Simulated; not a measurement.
# Transmission past a defect: Ir wire of staggered 4-rings about a central row, divacancy of Ir and Ir, part 2 of 3

What does the defect do to the conductance?

DFT PBE, plane waves, PAW; relaxation of a wire's period (the session's first sound run).

So far, conductance of the lead as this run defines it (G₀): step 3 (the perfect wire) 6.50.

### Step 4. Relaxing the junction

This step: DFT PBE, plane waves, PAW; relaxation of a junction in a wire, ends held.

System of this step: Ir wire of staggered 4-rings about a central row, divacancy of Ir and Ir. The cell holds 68 atoms: 68 Ir. Cell: a = 11.397 Å, b = 11.397 Å, c = 34.216 Å, α = 90.0°, β = 90.0°, γ = 90.0°. Regions: held atoms, 40 atoms (40 Ir); free atoms, 28 atoms (28 Ir). Vacuum lies along a and b. The structure's axis is c.

28 atoms at the defect are free to relax, while 40 stay where the perfect wire has them, so that the ends still repeat as a lead.

input.yaml reads:

```yaml
crystal:
  lattice:
    - [11.397, 0.0, 0.0]
    - [0.0, 11.397, 0.0]
    - [0.0, 0.0, 34.2155217835]
  atoms:
    - { symbol: Ir, position: [0.309360104, 0.500014278, 0.0], spin: 0.12 }
    - { symbol: Ir, position: [0.500014278, 0.690668452, 0.0], spin: 0.12 }
    - { symbol: Ir, position: [0.500014278, 0.309360104, 0.0], spin: 0.12 }
    - { symbol: Ir, position: [0.690668452, 0.500014278, 0.0], spin: 0.12 }
    - { symbol: Ir, position: [0.500014278, 0.500014278, 0.03572613] }
    - { symbol: Ir, position: [0.365182209, 0.634846347, 0.071428571], spin: 0.12 }
    - { symbol: Ir, position: [0.365182209, 0.365182209, 0.071428571], spin: 0.12 }
    - { symbol: Ir, position: [0.634846347, 0.634846347, 0.071428571], spin: 0.12 }
    - { symbol: Ir, position: [0.634846347, 0.365182209, 0.071428571], spin: 0.12 }
    - { symbol: Ir, position: [0.500014278, 0.500014278, 0.107131013] }
    - { symbol: Ir, position: [0.309360104, 0.500014278, 0.142857143], spin: 0.12 }
    - { symbol: Ir, position: [0.500014278, 0.690668452, 0.142857143], spin: 0.12 }
    - { symbol: Ir, position: [0.500014278, 0.309360104, 0.142857143], spin: 0.12 }
    - { symbol: Ir, position: [0.690668452, 0.500014278, 0.142857143], spin: 0.12 }
    - { symbol: Ir, position: [0.500014278, 0.500014278, 0.178583273] }
    - { symbol: Ir, position: [0.365182209, 0.634846347, 0.214285714], spin: 0.12 }
    - { symbol: Ir, position: [0.365182209, 0.365182209, 0.214285714], spin: 0.12 }
    - { symbol: Ir, position: [0.634846347, 0.634846347, 0.214285714], spin: 0.12 }
    - { symbol: Ir, position: [0.634846347, 0.365182209, 0.214285714], spin: 0.12 }
    - { symbol: Ir, position: [0.500014278, 0.500014278, 0.249988156] }
    - { symbol: Ir, position: [0.309360104, 0.500014278, 0.285714286], spin: 0.12 }
    - { symbol: Ir, position: [0.500014278, 0.690668452, 0.285714286], spin: 0.12 }
    - { symbol: Ir, position: [0.500014278, 0.309360104, 0.285714286], spin: 0.12 }
    - { symbol: Ir, position: [0.690668452, 0.500014278, 0.285714286], spin: 0.12 }
    - { symbol: Ir, position: [0.500014278, 0.500014278, 0.321440416] }
    - { symbol: Ir, position: [0.365182209, 0.634846347, 0.357142857], spin: 0.12 }
    - { symbol: Ir, position: [0.365182209, 0.365182209, 0.357142857], spin: 0.12 }
    - { symbol: Ir, position: [0.634846347, 0.634846347, 0.357142857], spin: 0.12 }
    - { symbol: Ir, position: [0.500014278, 0.500014278, 0.392845298] }
    - { symbol: Ir, position: [0.309360104, 0.500014278, 0.428571429], spin: 0.12 }
    - { symbol: Ir, position: [0.500014278, 0.690668452, 0.428571429], spin: 0.12 }
    - { symbol: Ir, position: [0.500014278, 0.309360104, 0.428571429], spin: 0.12 }
    - { symbol: Ir, position: [0.500014278, 0.500014278, 0.464297559] }
    - { symbol: Ir, position: [0.365182209, 0.634846347, 0.5], spin: 0.12 }
    - { symbol: Ir, position: [0.365182209, 0.365182209, 0.5], spin: 0.12 }
    - { symbol: Ir, position: [0.634846347, 0.634846347, 0.5], spin: 0.12 }
    - { symbol: Ir, position: [0.634846347, 0.365182209, 0.5], spin: 0.12 }
    - { symbol: Ir, position: [0.500014278, 0.500014278, 0.535702441] }
    - { symbol: Ir, position: [0.309360104, 0.500014278, 0.571428571], spin: 0.12 }
    - { symbol: Ir, position: [0.500014278, 0.690668452, 0.571428571], spin: 0.12 }
    - { symbol: Ir, position: [0.500014278, 0.309360104, 0.571428571], spin: 0.12 }
    - { symbol: Ir, position: [0.690668452, 0.500014278, 0.571428571], spin: 0.12 }
    - { symbol: Ir, position: [0.500014278, 0.500014278, 0.607154702] }
    - { symbol: Ir, position: [0.365182209, 0.634846347, 0.642857143], spin: 0.12 }
    - { symbol: Ir, position: [0.365182209, 0.365182209, 0.642857143], spin: 0.12 }
    - { symbol: Ir, position: [0.634846347, 0.634846347, 0.642857143], spin: 0.12 }
    - { symbol: Ir, position: [0.634846347, 0.365182209, 0.642857143], spin: 0.12 }
    - { symbol: Ir, position: [0.500014278, 0.500014278, 0.678559584] }
    - { symbol: Ir, position: [0.309360104, 0.500014278, 0.714285714], spin: 0.12 }
    - { symbol: Ir, position: [0.500014278, 0.690668452, 0.714285714], spin: 0.12 }
    - { symbol: Ir, position: [0.500014278, 0.309360104, 0.714285714], spin: 0.12 }
    - { symbol: Ir, position: [0.690668452, 0.500014278, 0.714285714], spin: 0.12 }
    - { symbol: Ir, position: [0.500014278, 0.500014278, 0.750011844] }
    - { symbol: Ir, position: [0.365182209, 0.634846347, 0.785714286], spin: 0.12 }
    - { symbol: Ir, position: [0.365182209, 0.365182209, 0.785714286], spin: 0.12 }
    - { symbol: Ir, position: [0.634846347, 0.634846347, 0.785714286], spin: 0.12 }
    - { symbol: Ir, position: [0.634846347, 0.365182209, 0.785714286], spin: 0.12 }
    - { symbol: Ir, position: [0.500014278, 0.500014278, 0.821416727] }
    - { symbol: Ir, position: [0.309360104, 0.500014278, 0.857142857], spin: 0.12 }
    - { symbol: Ir, position: [0.500014278, 0.690668452, 0.857142857], spin: 0.12 }
    - { symbol: Ir, position: [0.500014278, 0.309360104, 0.857142857], spin: 0.12 }
    - { symbol: Ir, position: [0.690668452, 0.500014278, 0.857142857], spin: 0.12 }
    - { symbol: Ir, position: [0.500014278, 0.500014278, 0.892868987] }
    - { symbol: Ir, position: [0.365182209, 0.634846347, 0.928571429], spin: 0.12 }
    - { symbol: Ir, position: [0.365182209, 0.365182209, 0.928571429], spin: 0.12 }
    - { symbol: Ir, position: [0.634846347, 0.634846347, 0.928571429], spin: 0.12 }
    - { symbol: Ir, position: [0.634846347, 0.365182209, 0.928571429], spin: 0.12 }
    - { symbol: Ir, position: [0.500014278, 0.500014278, 0.96427387] }
magnetization:
  spin_polarized: true
kpoints:
  mp_grid: { grid: [1, 1, 1] }
scf:
  occupations: { method: fermi_dirac, width: 0.1 }
hamiltonian:
  xc: pbe
relax:
  constraints:
    - { sites: [0, 1, 2, 3, 4, 5, 6, 7, 8, 9, 10, 11, 12, 13, 14, 15, 16, 17, 18, 19, 48, 49, 50, 51, 52, 53, 54, 55, 56, 57, 58, 59, 60, 61, 62, 63, 64, 65, 66, 67] }
  f_tol: 0.04
  max_steps: 35
```

Started as:

```sh
$ dft run input.yaml --threads 16 --pin off --max-ram 61440MiB --backend cuda --events-out ev --progress --plain --runs-dir out --max-vram 78GiB
```

Numbers of over 12 decimals in the logs are rounded to 6 here.

The log of the run:

```text
Engine: dft, aarch64-unknown-linux-gnu
Pseudopotentials: kind: paw
Pseudopotential: Ir, paw, valence charge 17, recommended cutoff 420 eV (normal), Ir.paw
Functional definition: PBE
  parameter kappa = 0.804
  parameter beta = 0.066725
  exchange = pbe_x(kappa = kappa, mu = beta*pi^2/3)
  correlation = pbe_c(beta = beta)
[...]
Crystal: 68 atoms, lattice volume = 4444.309 Å³
Basis set: ecut = 420 eV, 86819 PW (Γ), exchange–correlation on 160×160×480 points (8 copies of the dense FFT grid, shifted against one another)
Bands: 698, of which v1, the nominal top of the filled ones, is band 578 counted from 1 (577 counted from 0)
Symmetry: 1 space group operations
Space group: P1 (ITA 1), of the structure as read, at distance tolerance 1.6e-4 Å
Magnetic group: BNS 1.1 (UNI 1), of the structure as read, at distance tolerance 1.6e-4 Å
k-points: 1
Non-local potential: Ir, projectors of the file, l = 0: 3, l = 1: 2, l = 2: 2, l = 3: 1
PAW form: soft (Blöchl's): semilocal exchange-correlation on the pseudo side does not see the compensation charge
PAW one-centre angular grid: Ir, 590 points (default); XC on 64 Gauss nodes
Initial density: superposition of atomic densities (neutral atoms: chi_scale 0, normalization atom)
Starting moments: Σ|m| = 6.48 μB on 54 of 68 sites
Initial wavefunctions: pseudopotential atomic-orbital guess
[...]
Functional: x = pbe(κ = 0.804, μ = 0.219515), c = pbe(β = 0.066725)
SCF iter   1: F=—  HF=-811430.415089 eV  |F-HF|=—  |Δ(HF+E_count)|=         —  Δρ=1.59e-2 (↑1.59e-2 ↓1.55e-2)  dr2=9.00e1  dr2_m=3.74e-2  M=5.589 μB ∫|m|=5.694 μB  β_m=0.30  ethr=3.10e-3  ⟨swp⟩=8.0  Hψ=6196  notcnv=0
Mixer restart at iter 1: flushing history
preconditioner: auto → LDOS  [metal: Δε(μ)=0.007 eV  Ē_g=4.977 eV  σ=0.100 eV  W_gap=0.02  n_scr=762 (ndim 8)  ℏωp=13.8 eV  f_vac=0.621  D(μ)=142.82/eV (n_scr^D=1078)]
spin=Collinear: LDOS preconditioning applied to the charge; magnetization (m = ρ↑ − ρ↓) channel mixes plain (no charge-response kernel on spin).
SCF iter   2: F=—  HF=-811430.046364 eV  |F-HF|=—  |Δ(HF+E_count)|=   3.69e-1  Δρ=9.03e-3 (↑9.03e-3 ↓8.71e-3)  dr2=1.77e1  dr2_m=2.19e-2  M=5.381 μB ∫|m|=5.534 μB  β_m=0.40  ethr=3.10e-3  ⟨swp⟩=2.0  Hψ=2402  notcnv=0  defer=46
[...]
SCF iter  19: F=-811442.609156 eV  HF=-811442.609163 eV  |F-HF|=7.19e-6  |Δ(HF+E_count)|=   2.14e-6  Δρ=5.09e-6 (↑5.04e-6 ↓5.09e-6)  dr2=8.33e-6  dr2_m=2.45e-7  M=0.017 μB ∫|m|=0.040 μB  ethr=4.71e-10  ⟨swp⟩=4.0  Hψ=3188  notcnv=0
[...]
SCF 1 converged in 19 iterations: F = -811442.609156 eV  dr2 = 8.33e-6
[...]
SCF 4 converged in 11 iterations: F = -811446.389628 eV  dr2 = 3.97e-6
[...]
SCF 7 converged in 12 iterations: F = -811450.516225 eV  dr2 = 4.16e-6
[...]
SCF 10 converged in 7 iterations: F = -811453.381459 eV  dr2 = 1.92e-5
[...]
SCF 13 converged in 7 iterations: F = -811455.412142 eV  dr2 = 7.02e-6
[...]
SCF 16 converged in 9 iterations: F = -811456.881784 eV  dr2 = 1.29e-5
[...]
SCF 19 converged in 9 iterations: F = -811457.640766 eV  dr2 = 6.07e-5
[...]
SCF 22 converged in 6 iterations: F = -811458.031917 eV  dr2 = 2.52e-5
[...]
SCF 25 converged in 8 iterations: F = -811458.286369 eV  dr2 = 3.16e-7
[...]
SCF 28 converged in 7 iterations: F = -811458.335663 eV  dr2 = 1.11e-6
[...]
SCF 31 converged in 11 iterations: F = -811458.348059 eV  dr2 = 4.74e-9
[...]
SCF 34 converged in 11 iterations: F = -811458.378938 eV  dr2 = 4.40e-9
[...]
End of that report.
Error: geometry relaxation did not converge after 35 steps: max|allowed force component| = 9.20e-2 eV/Å (threshold 4.0e-2). Raise `relax.max_steps` over both its present limit and 35, loosen `relax.f_tol`, or start from a geometry closer to equilibrium. Where this run's directory can be resumed (`checkpoint.write`), a resume goes on for up to `relax.max_steps` more
```

The job ended after 2.4 min (1 × NVIDIA GB200 with 16 threads of Arm Neoverse V2, shared host; peak memory 3 GiB).

The run stopped without converging, so none of its numbers is a property of the system.

The program's message: “Error: geometry relaxation did not converge after 35 steps: max|allowed force component| = 9.20e-2 eV/Å (threshold 4.0e-2). Raise `relax.max_steps` over both its present limit and 35, loosen `relax.f_ …”

(Part 2 of 3 ends here.)

[Logs are printed without paths, hosts, clocks, repeated set-up lines and the standing remarks that a program may print on its own settings, such as how far it seeks lower states.]

[Hosts, paths, dates, database ids (printed as entryN), source tags and the programs' standing remarks are cut or masked in the printed files.]
